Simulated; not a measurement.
Entries from a set of simulations; values are calculated unless marked as measured.

## Mg in Mo(100), 2x2: scattering by a point defect

The cell holds 72 atoms: 71 Mo and 1 Mg. Its edges and angles: a = 6.294 Å, b = 6.294 Å, c = 28.323 Å, α = 90.0°, β = 90.0°, γ = 90.0°. It derives from Mo. Regions: lead, 40 atoms (40 Mo); scattering region, 32 atoms (31 Mo and 1 Mg). The structure is stacked along c, and the current runs across the ab planes.

| Quantity | Value |
| --- | --- |
| method | plane-wave DFT, PBE, PAW files; relaxation with the lead's layers held; PAW set soft_1 (and 2 further levels or steps) |
| program | unnamed code |
| settings of one run | cutoff 420 eV, 4×4×1 k-mesh, Fermi-Dirac occupations, smearing width 0.1 eV, face Mo(100), defect Mg, site substitutional, lateral cell 2x2, PAW set soft 1 |
| cost | 3 runs, 32 min in all on 4 threads of Arm Neoverse V2, shared host (the runs of this entry) |
| notes | The program’s warnings: slots ram shed and symmetry narrowed by constraints. |
| share of channels that pass, rigid | 0.679 |
| area resistance, rigid | 0.364 fΩ m² |
| resistivity per at.% from the area resistance, times 3/4, rigid | 6.95 µΩ cm |
| share of channels that pass, relaxed | 0.675 |
| area resistance, relaxed | 0.372 fΩ m² |
| resistivity per at.% from the area resistance, times 3/4, relaxed | 7.09 µΩ cm |

The plane of defects adds 0.37 fΩ m². Scaled to one atomic per cent that is 9.5 µΩ cm as it stands and 7.1 with the factor 3/4 for isotropic scattering on a spherical Fermi surface; with the reflection in place of the resistance taken as linear in the density it would be 4.8. These are rough estimates of the dilute value, not bounds. One Mg in each 2x2 cell reflects 33 % of the lead's channels.

[Hosts, paths, dates, database ids (printed as entryN), source tags and the programs' standing remarks are cut or masked in the printed files.]
